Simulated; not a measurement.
# Cd chain started as a strip of triangles: period, moment and channels by functional, part 2 of 4

How many channels does the Cd chain started as a strip of triangles carry, and how sure is the answer?

DFT PBE, plane waves, PAW; relaxation of a chain's period (the session's first sound run).

So far. Step 2 (Relaxation of atoms and period, level PBE, functional …): The cell's length comes to 2.829 Å with no moment.

## 3. The wire at its relaxed period, level PBE, k-mesh 1×1×29

This step: DFT PBE, plane waves, PAW; channels and complex bands of a perfect chain.

At the relaxed period the Bloch states of the perfect chain are found at each energy: those that move forward count the open channels, and those that decay describe how a disturbance dies away inside the wire itself. An energy step of 0.035 eV is under the 0.039 eV that the program asks for its thermal average at 300 K.

The input, input.yaml:

```yaml
crystal:
  lattice:
    - [9.0, 0.0, 0.0]
    - [0.0, 7.5, 0.0]
    - [0.0, 0.0, 2.8288056394]
  atoms:
    - { symbol: Cd, position: [0.322981551, 0.5, 0.0] }
    - { symbol: Cd, position: [0.677018449, 0.5, 0.5] }
kpoints:
  mp_grid: { grid: [1, 1, 29] }
  band_path: { path: ["Γ", Z], npoints: 60 }
scf:
  occupations: { method: fermi_dirac, width: 0.05 }
hamiltonian:
  xc: pbe
output:
  transmission:
    e_range: [-2, 2]
    de: 0.035
    kmesh: [1, 1]
    reduced_basis: true
    leads: [[0, 0]]
  dos: { projected: true, e_range: [-6, 4] }
  write_potential: true
  write_density: true
  volumetric_format: npy
  elf: true
```

On the command line:

```bash
dft run input.yaml --threads 4 --pin off --max-ram 8192MiB --backend cpu --events-out ev --progress --plain --runs-dir out
```

Numbers of over 12 decimals in the logs are rounded to 6 here.

The program printed:

```text
[...]
Crystal: 2 atoms, lattice volume = 190.944 Å³
Basis set: ecut = 420 eV, 3755 PW (Γ)
Bands: 24, of which v1, the nominal top of the filled ones, is band 20 counted from 1 (19 counted from 0)
Symmetry: 8 space group operations
[...]
k-points: 15 of 29
[...]
SCF iter   1: F=—  HF=-16507.783011 eV  |F-HF|=—  |Δ(HF+E_count)|=         —  Δρ=1.55e-3  dr2=1.56e-2  ethr=1.77e-3  ⟨swp⟩=5.5  Hψ=1512  notcnv=0
[...]
SCF iter   8: F=-16507.781106 eV  HF=-16507.781106 eV  |F-HF|=2.70e-9  |Δ(HF+E_count)|=   9.97e-8  Δρ=1.10e-6  dr2=3.70e-9  ethr=2.50e-10  ⟨swp⟩=3.2  Hψ=921  notcnv=0
SCF 1 converged in 8 iterations: F = -16507.781106 eV  dr2 = 3.70e-9
[...]
NSCF: frozen V_eff on 61 k-points
transmission: 4 of 24 steps passed
transmission: 8 of 24 steps passed
[...]
transmission: 24 of 24 steps passed
WARN: The output density's exchange-correlation potential varies sharply where the density is thin. Do not read a vacuum level from v_tot or v_xc, or from such a field of the output density. On a cell that repeats whose density bears no net charge and no dipole along the vacuum's axis use v_es (v_loc + v_h of the components); under efield.dipole_correction with no amplitude use v_es + v_field, which holds any externa [...]
SCF converged after 8 iterations
Free energy (F): -16507.781106 eV
[...]
Internal energy: -16507.769827 eV  (E = F + TS)
E sigma→0 (E₀):  -16507.775466 eV
Entropy (-TS):   -0.011279 eV (-5.640 meV/atom)
Fermi energy:    0.820421 eV
[...]
--- Band table (eV; the first three rows and the last of 15) ---
  k-point 0: bands = [... 16 lower, -7.5260, -7.4331, -4.4086, -2.6387, 0.6850, 1.0784, 2.5487, 3.5724]
  k-point 1: bands = [... 16 lower, -7.5361, -7.4439, -4.3876, -2.6189, 0.7144, 1.1068, 2.5773, 3.5940]
  k-point 2: bands = [... 16 lower, -7.5654, -7.4755, -4.3243, -2.5593, 0.8021, 1.1915, 2.6625, 3.6589]
  k-point 14: bands = [... 16 lower, -7.2438, -7.2408, 0.4198, 1.1265, 2.1525, 2.8492, 5.5634, 5.6093]
--- Transmission ---
  basis      : 595 plane waves across, 4 finite elements along
  points     : 1, standing for a mesh of 1 x 1
  filling    : by the input's occupations and mesh, since the crystals that have channels conduct as metals do. If one of these is a semiconductor, that mesh has misplaced its level
  energies   : 115 from -2.000000 to 1.990000 eV about the Fermi level, 0.035000 eV apart; the leads are filled to 0.000000 eV, and channels, transmission and decay are at -0.005000 eV
  crystal 0  : Cd2, at the sites [0, 0], period 2.8288 Å: whole cells are its period
    offset         : up to 0.0000 Å between an atom of the period and one for which it stands
    filled         : 4.6 meV under the level at which it is neutral
    channels       : 3.000000e0 a spin
    conductance    : 3.4376e14 S/m² at 300 K; may be off by some 0.0 % by where its bands' edges are placed, 0.0 % from the distance to neutral
```

The job ended after 21 s (4 threads of Arm Neoverse V2, shared host; peak memory 0.67 GiB).

Numbers from this step:

```yaml
energy_at_zero_smearing: -16507.7755 eV
channels_at_the_energy_nearest_the_fermi_level_one_spin: 3
conductance_of_the_lead_as_this_run_defines_it: 2.995 G₀
band_gap: 0 eV
```

The open channels of the lead, one spin by energy, zero at the Fermi level:

energy (eV), open channels of the lead, one spin and a bar from the least value:
```
   -2.000       2.00 
   -1.895       2.00 
   -1.790       2.00 
   -1.685       2.00 
   -1.615       2.00 
   -1.510       2.00 
   -1.405       2.00 
   -1.300       2.00 
   -1.195       2.00 
   -1.090       2.00 
   -0.985       2.00 
   -0.915       2.00 
   -0.810       2.00 
   -0.705       2.00 
   -0.600       2.00 
   -0.495       2.00 
   -0.390       2.00 
   -0.285       2.00 
   -0.215       2.00 
   -0.110       3.00 ##########
   -0.005       3.00 ##########
    0.100       3.00 ##########
    0.205       3.00 ##########
    0.310       4.00 ####################
    0.415       4.00 ####################
    0.485       4.00 ####################
    0.590       2.00 
    0.695       2.00 
    0.800       2.00 
    0.905       2.00 
    1.010       2.00 
    1.115       2.00 
    1.185       4.00 ####################
    1.290       4.00 ####################
    1.395       4.00 ####################
    1.500       4.00 ####################
    1.605       4.00 ####################
    1.710       4.00 ####################
    1.815       5.00 ##############################
    1.885       5.00 ##############################
```

The slowest values at each energy, most degenerate partners merged, listed up to 1.5 1/Å. Im kz of the slowest decaying states against energy, zero at the Fermi level:

| energy (eV) | decay 1 (Å⁻¹) | decay 2 (Å⁻¹) | decay 3 (Å⁻¹) | decay 4 (Å⁻¹) |
| --- | --- | --- | --- | --- |
| -2.000 | 0.572 | 0.632 | 0.764 | 0.942 |
| -1.790 | 0.544 | 0.608 | 0.750 | 0.936 |
| -1.615 | 0.518 | 0.585 | 0.737 | 0.931 |
| -1.405 | 0.483 | 0.556 | 0.720 | 0.924 |
| -1.195 | 0.445 | 0.524 | 0.702 | 0.916 |
| -0.985 | 0.401 | 0.488 | 0.682 | 0.907 |
| -0.810 | 0.359 | 0.455 | 0.665 | 0.899 |
| -0.600 | 0.300 | 0.411 | 0.642 | 0.889 |
| -0.390 | 0.224 | 0.359 | 0.617 | 0.878 |
| -0.215 | 0.126 | 0.308 | 0.595 | 0.868 |
| -0.005 | 0.231 | 0.566 | 0.856 | 0.868 |
| 0.205 | 0.104 | 0.534 | 0.834 | 0.842 |
| 0.415 | 0.499 | 0.799 | 0.828 | 0.993 |
| 0.590 | 0.0175 | 0.468 | 0.768 | 0.815 |
| 0.800 | 0.0307 | 0.425 | 0.730 | 0.799 |
| 1.010 | 0.0257 | 0.376 | 0.689 | 0.781 |
| 1.185 | 0.329 | 0.654 | 0.765 | 0.903 |
| 1.395 | 0.259 | 0.608 | 0.746 | 0.876 |
| 1.605 | 0.158 | 0.559 | 0.724 | 0.848 |
| 1.815 | 0.505 | 0.701 | 0.819 | 0.854 |

The electronic bands at the labelled points (eV, zero at the Fermi level):

| point | band 19 | band 20 | band 21 | band 22 | band 23 | band 24 |
| --- | --- | --- | --- | --- | --- | --- |
| Γ | -5.23 | -3.46 | -0.14 | 0.26 | 1.73 | 2.75 |
| halfway | -4.06 | -2.35 | 1.31 | 1.66 | 3.13 | 3.89 |
| Z | -0.04 | -0.04 | 1.66 | 1.66 | 5.00 | 5.00 |

The electronic bands as a text plot (rows in eV, shown from -5.2 to 2.8 only):

```
    2.6 |                   *****           ******  **      *
    2.3 |              *****             ******       *      **
    1.9 |    **********               ******           **      **
    1.6 |****                      ******                **     *
    1.3 |                     ********                     *****
    0.9 |                ***** ****
    0.6 |          ****** *****                            ****
    0.3 |********** ******                               **    **
   -0.1 |***********                                   **       *
   -0.4 |                                           ***       **
   -0.7 |                                          *        **
   -1.1 |                                       ***       **
   -1.4 |                                    ***        **
   -1.7 |                                 ***         **
   -2.1 |                             ****          **
   -2.4 |                          ***            **
   -2.7 |                    ******             **
   -3.1 |             *******                ***
   -3.4 |*************                    ***
   -3.7 |                             ****
   -4.1 |                          ***
   -4.4 |                     *****
   -4.7 |               ******
   -5.1 |***************
         Γ                                                      Z
```

Electrostatic potential energy in the ca plane at fractional y = 0.500, with atoms of Cd within 0.2 Å of it. With pseudopotentials it is smooth inside the atoms' cores, unlike the true potential.

Values in eV, 24 rows by 15 columns, each cell a mean:
```
  5   5   4   4   4   4   4   4   4   4   4   4   4   4   5
  4   4   4   4   4   4   4   4   4   4   4   4   4   4   4
  4   4   4   4   4   4   4   4   4   4   4   4   4   4   4
  4   4   4   3   3   2   2   2   2   2   2   3   3   4   4
  3   3   2   1  -1  -3  -4  -6  -6  -4  -3  -1   1   2   3
  2   1  -1  -4 -10 -16 -19 -21 -21 -19 -16 -10  -4  -1   1
  0  -1  -5 -14 -21 -25 -27 -29 -29 -27 -25 -21 -14  -5  -1
 -1  -2  -8 -18 -24 -27 -31 -31 -31 -31 -27 -24 -18  -8  -2
  0  -1  -5 -14 -21 -25 -27 -29 -29 -27 -25 -21 -14  -5  -1
  2   1  -1  -4 -10 -15 -19 -20 -20 -19 -15 -10  -4  -1   1
  3   3   2   1  -1  -2  -4  -5  -5  -4  -2  -1   1   2   3
  2   2   2   2   2   2   2   2   2   2   2   2   2   2   2
 -1  -1   0   1   2   2   3   3   3   3   2   2   1   0  -1
-14 -13 -10  -6  -3   0   1   2   2   1   0  -3  -6 -10 -13
-26 -25 -23 -19 -13  -6  -1   1   1  -1  -6 -13 -19 -23 -25
-31 -31 -29 -25 -21 -12  -4  -1  -1  -4 -12 -21 -25 -29 -31
-31 -30 -28 -25 -20 -12  -4  -1  -1  -4 -12 -20 -25 -28 -30
-25 -25 -23 -19 -13  -5  -1   1   1  -1  -5 -13 -19 -23 -25
-13 -12 -10  -6  -2   0   2   2   2   2   0  -2  -6 -10 -12
 -1   0   0   1   2   3   3   4   4   3   3   2   1   0   0
  3   3   3   3   4   4   4   4   4   4   4   4   3   3   3
  4   4   4   4   4   4   4   4   4   4   4   4   4   4   4
  4   4   4   4   4   4   4   4   4   4   4   4   4   4   4
  4   4   4   4   5   4   5   5   5   5   4   5   4   4   4
```
Columns run along c (2.8 Å; values clipped at the 3rd and 97th percentile), rows up along a (9.0 Å). Atoms in or near the plane, at fractional coordinates: Cd at (0.00, 0.32), Cd at (0.50, 0.68).

ELF in the ca plane at fractional y = 0.500, with atoms of Cd within 0.2 Å of it. It is the smooth field of the valence electrons, not physical close to the nuclei.

Ten even steps from '0' (0.01) to '9' (0.90), each cell a mean:
```
000000000000000
000111111111100
222222222222222
333332222223333
443222222222234
432223444432223
332345677654323
322346899864322
322345677654322
332223444432223
322222222222222
222111111111122
222222222222222
332222333322223
655432233223455
987542233224578
987542233224578
554432233223445
333222344322233
222233344333222
222333333333322
222111111111122
000000000000000
000000000000000
```
Columns run along c (2.8 Å), rows up along a (9.0 Å). Atoms in or near the plane, at fractional coordinates: Cd at (0.00, 0.32), Cd at (0.50, 0.68).

Valence density in the ca plane at fractional y = 0.500, with atoms of Cd within 0.2 Å of it. It is the smooth field of the valence electrons, not physical close to the nuclei.

Values in e/Å³, 24 rows by 15 columns, each cell a mean:
```
 0  0  0  0  0  0  0  0  0  0  0  0  0  0  0
 0  0  0  0  0  0  0  0  0  0  0  0  0  0  0
 0  0  0  0  0  0  0  0  0  0  0  0  0  0  0
 0  0  0  0  0  0  0  0  0  0  0  0  0  0  0
 0  0  0  0  0  0  0  0  0  0  0  0  0  0  0
 0  0  0  0  1  1  2  3  3  2  1  1  0  0  0
 0  0  0  1  2  6 11 14 14 11  6  2  1  0  0
 0  0  1  1  4 10 18 25 25 18 10  4  1  1  0
 0  0  0  1  2  6 10 14 14 10  6  2  1  0  0
 0  0  0  0  1  1  2  3  3  2  1  1  0  0  0
 0  0  0  0  0  0  0  0  0  0  0  0  0  0  0
 0  0  0  0  0  0  0  0  0  0  0  0  0  0  0
 0  0  0  0  0  0  0  0  0  0  0  0  0  0  0
 1  1  1  0  0  0  0  0  0  0  0  0  0  1  1
 8  7  4  2  1  0  0  0  0  0  0  1  2  4  7
22 19 12  6  2  1  0  0  0  0  1  2  6 12 19
22 19 12  6  2  1  0  0  0  0  1  2  6 12 19
 7  6  4  2  1  0  0  0  0  0  0  1  2  4  6
 1  1  1  0  0  0  0  0  0  0  0  0  0  1  1
 0  0  0  0  0  0  0  0  0  0  0  0  0  0  0
 0  0  0  0  0  0  0  0  0  0  0  0  0  0  0
 0  0  0  0  0  0  0  0  0  0  0  0  0  0  0
 0  0  0  0  0  0  0  0  0  0  0  0  0  0  0
 0  0  0  0  0  0  0  0  0  0  0  0  0  0  0
```
Columns run along c (2.8 Å), rows up along a (9.0 Å). Atoms in or near the plane, at fractional coordinates: Cd at (0.00, 0.32), Cd at (0.50, 0.68).

By hand: the program gives 3.4376 × 10^14 S/m² over the cell's cross-section of 67.50 Å² = 6.750 × 10^-19 m², so one cell conducts 2.320 × 10^-4 S. Divided by G0 = 2e²/h = 7.748 × 10^-5 S this is 2.99 G0, a resistance of 4.31 kΩ.

At the computed energy nearest the Fermi level there are 3 channels a spin, and the thermal average gives 2.99 G₀.

## 4. Relaxing the period

This step: DFT LDA, plane waves, PAW; relaxation of a chain's period.

The relaxation is repeated under another functional. LDA has no gradient terms and tends to overbind, so it marks the short end of the likely bond lengths.

The input, input.yaml:

```yaml
crystal:
  lattice:
    - [9.0, 0.0, 0.0]
    - [0.0, 7.5, 0.0]
    - [0.0, 0.0, 2.81808]
  atoms:
    - { symbol: Cd, position: [0.36624, 0.5, 0.0], spin: 0.5 }
    - { symbol: Cd, position: [0.63376, 0.5, 0.5], spin: 0.5 }
magnetization:
  spin_polarized: true
kpoints:
  mp_grid: { grid: [1, 1, 29] }
scf:
  occupations: { method: fermi_dirac, width: 0.05 }
hamiltonian:
  xc: lda
relax:
  cell: { fix: [a, b, alpha, beta, gamma] }
  max_steps: 60
```

The program printed:

```text
[...]
Crystal: 2 atoms, lattice volume = 190.220 Å³
Basis set: ecut = 420 eV, 3743 PW (Γ)
Bands: 25, of which v1, the nominal top of the filled ones, is band 20 counted from 1 (19 counted from 0)
Symmetry: 8 space group operations
[...]
k-points: 15 of 29
[...]
Starting moments: Σ|m| = 1 μB on 2 of 2 sites
[...]
0.000000      -0.048310       0.000000
        0.000000       0.000000      -0.007029
  P = ⅓ Tr σ = 0.0230 GPa (0.230 kbar)
--- Relaxed structure (7 steps of the walk, 6 accepted, 1 SCFs on fresh bases) ---
[...]
cell:  # Å, volume = 181.6066 Å³
    - [9.0, 0.0, 0.0]
    - [0.0, 7.5, 0.0]
    - [0.0, 0.0, 2.690468]
  atoms:
    - { symbol: Cd, position: [0.347097, 0.5, 0.0] }
    - { symbol: Cd, position: [0.652903, 0.5, 0.5] }
[key lines of the parts left out:]
SCF converged after 5 iterations
Magnetization: -0.0000 μB (20.0000 up, 20.0000 down)
Free energy (F): -16233.909154 eV
Fermi energy:    0.537984 eV
```

The job ended after 15 s (4 threads; peak memory 0.47 GiB; 58 s of CPU time).

The steps of the relaxation:

| step | energy less that of the first step (eV) | largest force component (eV/Å) | pressure (GPa) | volume (Å³) |
| --- | --- | --- | --- | --- |
| 1 | 0.0000 | 0.4969 | 0.25 | 190.22 |
| 2 | -0.0562 | 0.0726 | 0.04 | 186.60 |
| 3 | -0.0621 | 0.0634 | 0.06 | 184.77 |
| 4 | -0.0671 | 0.0087 | 0.23 | 179.58 |
| 5 | -0.0660 | 0.0130 | -0.16 | 184.16 |
| 6 | -0.0709 | 0.0151 | 0.03 | 181.27 |
| 7 | -0.0711 | 0.0003 | 0.02 | 181.61 |
| 8* | -0.0708 | 0.0003 | 0.02 | 181.61 |

Relaxation steps marked * repeat the geometry before them on a plane-wave basis chosen anew for their cell, so energy and pressure can jump there. Relaxation step 5 was tried and not accepted.

Forces are held to the 8 operations that the run works with; a distortion that breaks them can't arise in this run.

| cell as run | before | after | change |
| --- | --- | --- | --- |
| c (Å) | 2.818 | 2.690 | -4.5 % |

The atoms that moved most (Å, along periodic axes as changes of fractional coordinates times the final cell, across vacuum about the mean position):

| atom | dx | dy | dz | length |
| --- | --- | --- | --- | --- |
| Cd1 | -0.172 | 0.000 | 0.000 | 0.172 |
| Cd2 | 0.172 | 0.000 | 0.000 | 0.172 |

The relaxed structure:

```xyz
2
Lattice="9.0000 0.0000 0.0000 0.0000 7.5000 0.0000 0.0000 0.0000 2.6905" Properties=species:S:1:pos:R:3
Cd    3.1239    3.7500    0.0000
Cd    5.8761    3.7500    1.3452
```

The cell's length comes to 2.690 Å, -4.9 % against the first run, with no moment.

## 5. Bands of the perfect wire, level LDA, k-mesh 1×1×30

This step: DFT LDA, plane waves, PAW; channels and complex bands of a perfect chain.

The channels are counted again under LDA, at the period that it gave.

The input, input.yaml:

```yaml
crystal:
  lattice:
    - [9.0, 0.0, 0.0]
    - [0.0, 7.5, 0.0]
    - [0.0, 0.0, 2.6904675202]
  atoms:
    - { symbol: Cd, position: [0.347096962, 0.5, 0.0] }
    - { symbol: Cd, position: [0.652903038, 0.5, 0.5] }
kpoints:
  mp_grid: { grid: [1, 1, 30] }
  band_path: { path: ["Γ", Z], npoints: 60 }
scf:
  occupations: { method: fermi_dirac, width: 0.05 }
hamiltonian:
  xc: lda
output:
  transmission:
    e_range: [-2, 2]
    de: 0.035
    kmesh: [1, 1]
    reduced_basis: true
    leads: [[0, 0]]
  dos: { projected: true, e_range: [-6, 4] }
```

The program printed:

```text
[...]
Crystal: 2 atoms, lattice volume = 181.607 Å³
Basis set: ecut = 420 eV, 3583 PW (Γ)
Bands: 24, of which v1, the nominal top of the filled ones, is band 20 counted from 1 (19 counted from 0)
Symmetry: 8 space group operations
[...]
k-points: 16 of 30
[...]
k-point 15: bands = [... 16 lower, -7.3089, -7.3089, 0.4116, 0.4116, 3.0061, 3.0061, 5.9182, 5.9182]
--- Transmission ---
  basis      : 595 plane waves across, 4 finite elements along
  points     : 1, standing for a mesh of 1 x 1
[...]
crystal 0  : Cd2, at the sites [0, 0], period 2.6905 Å: whole cells are its period
[...]
filled         : 7.6 meV under the level at which it is neutral
    channels       : 4.000000e0 a spin
[...]
[key lines of the parts left out:]
SCF converged after 7 iterations
Free energy (F): -16233.903871 eV
Fermi energy:    0.550518 eV
```

It took 28 s on 4 threads; peak memory 0.78 GiB; 98 s of CPU time.

At the computed energy nearest the Fermi level there are 4 channels a spin, and the thermal average gives 3.81 G₀.

[end of part 2 of 4]

[Logs are printed without paths, hosts, clocks, repeated set-up lines and the standing remarks that a program may print on its own settings, such as how far it seeks lower states.]

[Hosts, paths, dates, database ids (printed as entryN), source tags and the programs' standing remarks are cut or masked in the printed files.]
